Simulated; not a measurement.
**Σ3 (112)[1-10] symmetric tilt boundary in a CdSe-HgSe solid solution (48 atoms): cheaper and dearer calculations compared**

Aim: see how far forces, energy and pressure of Σ3 (112)[1-10] symmetric tilt boundary in a CdSe-HgSe solid solution (48 atoms) move when the settings change, and what each change costs. A setting counts as converged where the r.m.s. difference of forces stays under 1 % of the r.m.s. force.

Calculated with an electronic-structure code; Kohn-Sham DFT, PBE, PAW (set soft_2, large core), plane waves.

Report form: the programs' logs are mostly left out.

### Step 1. Starting point

The cell holds 48 atoms: 7 Hg, 24 Se and 17 Cd. Its edges and angles: a = 4.297 Å, b = 10.526 Å, c = 30.706 Å, α = 90.0°, β = 90.0°, γ = 90.0°. It derives from CdSe and HgSe. Zinc-blende CdSe lattice (a = 6.0773 Å, the value set for the mixture); two grains mirrored in (112), tilt axis [1-10], misorientation 70.53 deg; 1 x 1 boundary periods, 2 lattice periods a grain, two boundaries a cell, upper grain shifted by [0, 0.5] of the boundary cell and opened by 0 Å, no atom removed; 7 of 24 Cd sites given to Hg at random (lattice constant by Vegard's rule between CdSe and HgSe); annealed from 600 K for 3 ps and minimised with a classical potential (one cell length free). Regions: lower grain, 24 atoms (5 Hg, 12 Se and 7 Cd); upper grain, 24 atoms (10 Cd, 12 Se and 2 Hg).

What the set-up can't give: The cell is under 6 Å thick along one periodic direction, so every atom has periodic images of itself close by, which move with it. The host structure and its lattice constant were typed by rule, without a check against the phase diagram. No spin–orbit coupling is included, so levels derived from the heavy atoms are approximate.

### Step 2. Plane-wave single point

This run is the reference for what follows, at a cutoff of 420 eV.

Input file input.yaml:

```yaml
crystal:
  lattice:
    - [4.2973, 0.0, 0.0]
    - [0.0, 10.52619, 0.0]
    - [0.0, 0.0, 30.70584]
  atoms:
    - { symbol: Hg, position: [0.50041, 0.58152, 0.03114] }
    - { symbol: Se, position: [0.50041, 0.66948, 0.11239] }
    - { symbol: Hg, position: [0.00041, 0.91628, 0.99906] }
    - { symbol: Se, position: [0.00041, 0.00706, 0.07746] }
    - { symbol: Hg, position: [0.00041, 0.25599, 0.06821] }
    - { symbol: Se, position: [0.00041, 0.33782, 0.14989] }
    - { symbol: Cd, position: [0.00041, 0.58713, 0.15255] }
    - { symbol: Se, position: [0.00041, 0.67169, 0.23341] }
[... 36 atom lines left out ...]
    - { symbol: Cd, position: [0.50041, 0.59063, 0.61233] }
    - { symbol: Se, position: [0.50041, 0.67478, 0.53108] }
    - { symbol: Hg, position: [0.50041, 0.9249, 0.52622] }
    - { symbol: Se, position: [0.50041, 0.99406, 0.93848] }
kpoints:
  mp_grid: { grid: [3, 1, 1] }
hamiltonian:
  xc: pbe
  pseudopotentials: { kind: paw, core: large }
scf:
  occupations: { method: fermi_dirac, width: 0.05 }
output:
  forces: true
  stress: true
  populations: intrinsic
  dos:
    method: { smearing: { sigma: 0.08 } }
    de: 0.1
    projected:
      site_lists:
        Cd: [Cd]
        Hg: [Hg]
        Se: [Se]
        lower_grain: [0, 1, 2, 3, 4, 5, 6, 7, 8, 9, 10, 11, 12, 13, 14, 15, 16, 17, 18, 19, 20, 21, 22, 23]
        upper_grain: [24, 25, 26, 27, 28, 29, 30, 31, 32, 33, 34, 35, 36, 37, 38, 39, 40, 41, 42, 43, 44, 45, 46, 47]
  eigenvalues: true
  write_density: true
  write_potential: true
  volumetric_format: npy
```

On the command line:

```console
$ dft run input.yaml --threads 4 --pin off --max-ram 8192MiB --backend cpu --events-out ev --progress --plain --runs-dir out
```

Elapsed: 69 s, on 4 threads of Arm Neoverse V2, shared host; peak memory 3.7 GiB.

The program notes that potentials were chosen by core size.

Numbers from this run:

```yaml
free_energy: -279283.1114 eV
free_energy_per_atom: -5818.3982 eV/atom
scf_cycles: 17
pressure: 3.026 GPa
r_m_s_force_component: 0.2103 eV/Å
longest_force: 1.002 eV/Å
fermi_energy: 6.66 eV
levels_partly_filled_by_over_2_per_cent: 6
```

The r.m.s. force component of 0.21 eV/Å and the pressure of 3.0 GPa set the scale for the differences below.

### Step 3. Support functions medium

With localised support functions most steps grow linearly with size, though the diagonalisation grows faster unless the density matrix is cut; this run measures error and cost at this size. The level medium gives here a grid of 24×48×144 points and a radius of 4.56 Å.

This step: Kohn-Sham DFT, PBE, PAW (set soft_2, large core), localised support functions (medium).

input.yaml, the sections that differ from step 2:

```yaml
scf:
  occupations: { method: fermi_dirac, width: 0.05 }
  eigensolver: { kind: { support_functions: { accuracy: medium } } }
  mixing: { beta: 0.2 }
  max_iter: 150
output:
  forces: true
  stress: true
# crystal, kpoints, hamiltonian: as in step 2
```

The job ended after 2.4 min (4 threads; peak memory 2.5 GiB; 9.1 min of CPU time).

The program notes that the band table was not solved further than the SCF left it and it switched symmetry off.

Keys that differ from the reference: support_functions.accuracy = "medium", scf.max_iter = 150 and scf.mixing.beta = 0.2.

Forces differ from the reference by 0.54 meV/Å r.m.s., 0.26 % of their size, well within a tolerance of 1 %; the energy by -1.7 meV/atom. It took 2.4 min and 22 cycles; the reference's time can't be set against it, since the two runs asked for unlike analyses.

### Step 4. Cutoff 300 eV

A lower cutoff means fewer plane waves; the question is what that does to the forces. It goes from 420 to 300 eV.

This step: Kohn-Sham DFT, PBE, PAW (set soft_2, large core), plane waves.

input.yaml, the sections that differ from step 3:

```yaml
scf:
  occupations: { method: fermi_dirac, width: 0.05 }
output:
  forces: true
  stress: true
  populations: true
  dos:
    method: { smearing: { sigma: 0.08 } }
    de: 0.1
    projected:
      site_lists:
        Cd: [Cd]
        Hg: [Hg]
        Se: [Se]
        lower_grain: [0, 1, 2, 3, 4, 5, 6, 7, 8, 9, 10, 11, 12, 13, 14, 15, 16, 17, 18, 19, 20, 21, 22, 23]
        upper_grain: [24, 25, 26, 27, 28, 29, 30, 31, 32, 33, 34, 35, 36, 37, 38, 39, 40, 41, 42, 43, 44, 45, 46, 47]
  eigenvalues: true
basis:
  ecutwfc: "300 eV"
# crystal, kpoints, hamiltonian: as in step 3
```

It took 39 s on 4 threads; peak memory 2.5 GiB.

The program notes that the cutoff lies under the one recommended for these potentials.

Forces differ from the reference by 3.9 meV/Å r.m.s., 1.9 % of their size, over a tolerance of 1 %; the energy by +70 meV/atom and the pressure by +0.14 GPa. The setting is coarser than the default on purpose.

### Step 5. Cutoff 250 eV

A lower cutoff means fewer plane waves; the question is what that does to the forces. It goes from 420 to 250 eV.

input.yaml: that of step 4 with these lines changed.

```diff
@@ -30,2 +30,2 @@
 basis:
-  ecutwfc: "300 eV"
+  ecutwfc: "250 eV"
```

The job ended after 31 s (4 threads; peak memory 2 GiB; 2 min of CPU time).

Forces differ from the reference by 13 meV/Å r.m.s., 6.2 % of their size, far over a tolerance of 1 %; the energy by +770 meV/atom and the pressure by -0.053 GPa. The setting is coarser than the default on purpose.

### Step 6. Functional PBEsol

PBEsol restores the gradient expansion of exchange for slowly varying densities and usually gives shorter bonds in solids than PBE.

This step: Kohn-Sham DFT, PBEsol, PAW (set soft_2, large core), plane waves.

input.yaml: that of step 5 with these lines changed.

```diff
@@ -10,3 +10,3 @@
 hamiltonian:
-  xc: pbe
+  xc: pbesol
   pseudopotentials: { kind: paw, core: large }
@@ -19,3 +19,3 @@
   dos:
-    method: { smearing: { sigma: 0.08 } }
+    method: { smearing: { sigma: 0.15 } }
     de: 0.1
@@ -29,3 +29 @@
   eigenvalues: true
-basis:
-  ecutwfc: "250 eV"
```

It took 62 s on 4 threads; peak memory 3.7 GiB.

Forces differ from the reference by 29 meV/Å r.m.s., 14 % of their size; the pressure by -2.8 GPa.

### Step 7. Spin polarised

Spin is switched on, but no starting moments are typed.

This step: Kohn-Sham DFT, PBE, PAW (set soft_2, large core), plane waves.

input.yaml: that of step 6 with these lines changed.

```diff
@@ -10,3 +10,3 @@
 hamiltonian:
-  xc: pbesol
+  xc: pbe
   pseudopotentials: { kind: paw, core: large }
@@ -14,2 +14,3 @@
   occupations: { method: fermi_dirac, width: 0.05 }
+  lower_state_search: "off"
 output:
@@ -19,3 +20,3 @@
   dos:
-    method: { smearing: { sigma: 0.15 } }
+    method: { smearing: { sigma: 0.08 } }
     de: 0.1
@@ -29 +30,3 @@
   eigenvalues: true
+magnetization:
+  spin_polarized: true
```

It took 2.4 min on 4 threads; peak memory 5.1 GiB; 9.4 min of CPU time.

The program notes that spin was on with no starting moments and it cut back its work space to fit the memory limit.

Keys that differ from the reference: magnetization.spin_polarized = true and scf.lower_state_search = "off".

Forces differ from the reference by 6.3 meV/Å r.m.s., 3.0 % of their size; the energy by -0.25 meV/atom. It took 2.4 min and 22 cycles; the reference's time can't be set against it, since the two runs asked for unlike analyses.

The run gave:

```yaml
free_energy: -279283.1232 eV
free_energy_per_atom: -5818.3984 eV/atom
scf_cycles: 22
pressure: 3.031 GPa
r_m_s_force_component: 0.2093 eV/Å
longest_force: 1.005 eV/Å
fermi_energy: 6.679 eV
levels_partly_filled_by_over_2_per_cent: 11
total_moment: 0.6817 μB
absolute_moment: 0.7779 μB
spilling_of_the_projection: 0.008382
```

Length of the force by element and coordination:

```
element  coordination  atoms  mean length of the force (eV/Å)  spread   least   most
     Cd           all     17                            0.234   0.183  0.0334  0.594
     Cd             3      3                            0.475   0.157   0.254  0.594
     Cd             4     13                            0.175   0.144  0.0334  0.543
     Cd             5      1                            0.280       0   0.280  0.280
     Hg           all      7                            0.260   0.185  0.0965  0.645
     Hg             2      1                            0.368       0   0.368  0.368
     Hg             4      6                            0.241   0.194  0.0965  0.645
     Se           all     24                            0.301   0.283  0.0484   1.00
     Se             3      4                            0.239   0.101  0.0731  0.331
     Se             4     20                            0.313   0.305  0.0484   1.00
```

Löwdin charges by element and coordination (they lack the spilled electrons, 0.099 e an atom on average):

```
element  coordination  atoms  mean charge (e)  spread  least    most
     Cd           all     17             1.21  0.0558   1.09    1.25
     Cd             3      3             1.09  0.0028   1.09    1.10
     Cd             4     13             1.24   0.012   1.20    1.25
     Cd             5      1             1.22       0   1.22    1.22
     Hg           all      7             1.08  0.0421  0.984    1.12
     Hg             2      1            0.984       0  0.984   0.984
     Hg             4      6             1.10  0.0136   1.08    1.12
     Se           all     24           -0.976  0.0689  -1.05  -0.748
     Se             3      4           -0.890  0.0993  -1.03  -0.748
     Se             4     20           -0.993  0.0445  -1.05  -0.920
```

By region:

```
     region  atoms  mean length of the force (eV/Å)
lower grain     24                            0.285
upper grain     24                            0.257
```

Magnetic moments by element and coordination:

```
element  coordination  atoms  mean moment (μB)  spread    least     most
     Cd           all     17            4.0e-4   0.001  -4.0e-4   0.0042
     Cd             3      3           -3.0e-4  1.0e-4  -4.0e-4  -1.0e-4
     Cd             4     13            5.0e-4  0.0011  -1.0e-4   0.0042
     Cd             5      1            7.0e-4       0   7.0e-4   7.0e-4
     Hg           all      7            0.0018  0.0022  -1.0e-4   0.0065
     Hg             2      1            0.0012       0   0.0012   0.0012
     Hg             4      6            0.0019  0.0024  -1.0e-4   0.0065
     Se           all     24            0.0179  0.0423  -0.0019    0.174
     Se             3      4            0.0928  0.0627  -0.0019    0.174
     Se             4     20            0.0029  0.0036  -0.0014   0.0102
```

Density of states as counts of states in windows of 1 eV (from the Fermi level), total and the larger projections:

```
from (eV)  to (eV)  total up  total down  lower grain  upper grain   Cd d  Se p  Hg d
      -18      -14       0.0         0.0          0.0          0.0    0.0   0.0   0.0
      -14      -13       8.5         8.2          9.2          7.4    0.6   0.0   0.3
      -13      -12      15.4        14.7         13.6         16.4    1.5   0.1   0.6
      -12      -11       0.2         1.0          1.1          0.1    0.1   0.0   0.0
      -11      -10       0.0         0.0          0.0          0.0    0.0   0.0   0.0
      -10       -9       0.3         0.3          0.0          0.5    0.5   0.0   0.0
       -9       -8      74.1        74.0         58.0         90.0  141.9   4.2   0.7
       -8       -7      16.1        16.1         22.5          9.7   20.0   1.6   9.6
       -7       -6      29.5        29.6         39.2         19.8    0.9   3.5  53.2
       -6       -5       3.7         3.7          5.2          2.1    0.2   3.8   0.5
       -5       -4      14.8        14.8         12.8         16.5    0.8  17.3   1.3
       -4       -3       6.3         6.3          6.1          6.2    0.4   9.0   0.5
       -3       -2      19.9        19.7         18.8         19.2    1.1  34.5   1.2
       -2       -1      20.6        20.6         19.9         19.8    1.4  36.0   1.3
       -1        0       6.9         6.4          7.0          5.9    0.3  11.3   0.5
        0        1       2.1         2.9          2.5          1.9    0.0   2.5   0.1
        1        2       4.0         4.0          3.6          3.0    0.0   2.5   0.0
        2        3      10.8        10.7          8.2          6.4    0.0   5.4   0.0
        3        4      12.7        12.7          5.8          7.7    0.0   5.1   0.0
        4        5      10.3        10.3          1.4          1.8    0.0   1.5   0.0
```

The curve was stored every 0.10 eV, coarse against its broadening of 0.08 eV, so these counts are rough.

The stored curve holds about 432 of the 568 electrons; the rest, give or take the few that broadening carries across the Fermi level, lie in deeper levels below its range.

The levels nearest the highest filled one (over half full), pooled over k-points and spins:

```
level less the highest filled one (eV)  occupation
                                -0.104       0.984
                               -0.0902       0.979
                                 -0.09       0.979
                               -0.0271        0.93
                               -0.0161       0.915
                                     0       0.886
                                 0.109       0.469
                                 0.219       0.089
                                 0.238       0.063
                                 0.243       0.057
                                 0.246       0.054
                                 0.254       0.046
```

### Step 8. Small-core PAW

Another set of potentials is tried, to see how much of the result hangs on them. The valence count goes from 568 to 864 electrons, so the frozen core changes too.

This step: Kohn-Sham DFT, PBE, PAW (set soft_2), plane waves.

input.yaml: that of step 7 with these lines changed.

```diff
@@ -11,6 +11,5 @@
   xc: pbe
-  pseudopotentials: { kind: paw, core: large }
+  pseudopotentials: { kind: paw }
 scf:
   occupations: { method: fermi_dirac, width: 0.05 }
-  lower_state_search: "off"
 output:
@@ -30,3 +29 @@
   eigenvalues: true
-magnetization:
-  spin_polarized: true
```

Wall time 94 s (4 threads); peak memory 4.9 GiB.

Forces differ from the reference by 1.0 meV/Å r.m.s., 0.49 % of their size.

### Step 9. Accuracy high

The program's preset is set to high. The cutoff stays at 420 eV, so this doesn't test the plane-wave basis.

This step: Kohn-Sham DFT, PBE, PAW (set soft_2, large core), plane waves.

input.yaml: that of step 8 with these lines changed.

```diff
@@ -11,3 +11,3 @@
   xc: pbe
-  pseudopotentials: { kind: paw }
+  pseudopotentials: { kind: paw, core: large }
 scf:
@@ -19,3 +19,3 @@
   dos:
-    method: { smearing: { sigma: 0.08 } }
+    method: { smearing: { sigma: 0.1 } }
     de: 0.1
@@ -29 +29,2 @@
   eigenvalues: true
+accuracy: high
```

It took 76 s on 4 threads; peak memory 3.9 GiB; 4.9 min of CPU time.

Forces differ from the reference by 0.012 meV/Å r.m.s., 0.0057 % of their size, well within a tolerance of 1 %.

### Step 10. All settings compared

Each row is set against the plane-wave reference (Kohn-Sham DFT, PBE, PAW (set soft_2, large core), plane waves; r.m.s. force component 0.210 eV/Å). Energies are set beside the reference only for runs with its functional, potentials and electron count. The program adds a Pulay correction for the finite basis to its stress, so pressure follows the cutoff otherwise than in a code without one. Times are for 4 threads of Arm Neoverse V2, shared host. The reference's time includes the DOS and grids, which some other runs skip.

```
                     run  Δ force, r.m.s. (meV/Å)  share of r.m.s. force (%)  Δ energy (meV/atom)  Δ pressure (GPa)  cycles     time  host memory (GiB)
               reference                        -                          -                    -                 -      17     69 s                3.7
support functions medium                    0.538                      0.256                -1.68             0.001      22  2.4 min                2.5
           cutoff 300 eV                     3.92                       1.86                 70.3             0.135      17     39 s                2.5
           cutoff 250 eV                     13.0                       6.18                  770           -0.0526      17     31 s                2.0
       functional PBEsol                     28.6                       13.6                    -             -2.81      17     62 s                3.7
          spin polarised                     6.27                       2.98               -0.245            0.0057      22  2.4 min                5.1
          small-core PAW                     1.03                      0.490                    -           -0.0057      15     94 s                4.9
           accuracy high                    0.012                     0.0057                    0                 0      22     76 s                3.9
```

[end of part 1 of 2]

[Logs are printed without paths, hosts, clocks, repeated set-up lines and the standing remarks that a program may print on its own settings, such as how far it seeks lower states.]

[Hosts, paths, dates, database ids (printed as entryN), source tags and the programs' standing remarks are cut or masked in the printed files.]
